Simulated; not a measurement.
Computed results, one entry a study.

```json
{"subject": "Simulated STM of Au(110)-(3x1)-Ce, hollow site", "lattice_ang": [[4.08, 0.0, 0.0], [0.0, 8.655, 0.0], [0.0, 0.0, 25.1742]], "atoms": [["Au", 0.0, 0.0, 0.3376], ["Au", 0.0, 0.3333, 0.3376], ["Au", 0.0, 0.6667, 0.3376], ["Au", 0.5, 0.1667, 0.3949], ["Au", 0.5, 0.5, 0.3949], ["Au", 0.5, 0.8333, 0.3949], ["Au", 1.0, 0.9986, 0.4536], ["Au", 1.0, 0.3348, 0.4536], ["Au", 0.0, 0.6667, 0.4518], ["Au", 0.5, 0.1667, 0.5095], ["Au", 0.5, 0.5016, 0.5127], ["Au", 0.5, 0.8318, 0.5127], ["Au", 0.0, 0.9864, 0.5719], ["Au", 0.0, 0.3469, 0.5719], ["Au", 0.0, 0.6667, 0.5661], ["Ce", 0.5, 0.1667, 0.6242]], "method": "plane-wave DFT, PBEsol, built-in PAW; Tersoff-Hamann images (and 3 further levels or steps)", "program": "unnamed code", "settings_of_one_run": "cutoff 420 eV, 14×8×1 k-mesh, Fermi-Dirac occupations, smearing width 0.05 eV, surface Au(110)-(3x1)-Ce, hollow site, biases (-0.1, -0.5, -1, 0.1, 0.5, 1) V, heights (3, 5) Å, PAW set soft 2", "cost": "6 runs, 29 min in all on 4 threads of Intel Xeon Platinum 8488C (Sapphire Rapids), shared host (the runs of this entry)", "notes": "This run has no spin polarisation, although Ce can carry a moment. The program’s warnings: xc potential rough in thin density. Windows of 0.1 eV or less hold few states of the mesh, so their images are sensitive to sampling. The in-plane cell was held at the value typed in, not relaxed. The main runs have no spin polarisation; a magnetic state could lie lower and would change these results. Spin-orbit coupling is left out, which matters for the bands of elements this heavy.", "results": {"work_function": "2.34 eV", "filled_states_sample_bias_minus_0p1_v_setpoint_the_mean_density_at_5_a": "corrugation 2.0 Å, highest 1.6 Å off the nearest upper atom (Au)", "filled_states_sample_bias_minus_0p5_v_setpoint_the_mean_density_at_5_a": "corrugation 1.9 Å, highest 1.6 Å off the nearest upper atom (Au)", "filled_states_sample_bias_minus_1_v_setpoint_the_mean_density_at_5_a": "corrugation 1.8 Å, highest 1.6 Å off the nearest upper atom (Au)", "empty_states_sample_bias_plus_0p1_v_setpoint_the_mean_density_at_5_a": "corrugation 3.2 Å, highest 1.6 Å off the nearest upper atom (Au)", "empty_states_sample_bias_plus_0p5_v_setpoint_the_mean_density_at_5_a": "corrugation 2.5 Å, highest 1.6 Å off the nearest upper atom (Au)", "empty_states_sample_bias_plus_1_v_setpoint_the_mean_density_at_5_a": "corrugation 2.6 Å, highest over Ce"}}
```

[Logs are printed without paths, hosts, clocks, repeated set-up lines and the standing remarks that a program may print on its own settings, such as how far it seeks lower states.]

[Hosts, paths, dates, database ids (printed as entryN), source tags and the programs' standing remarks are cut or masked in the printed files.]
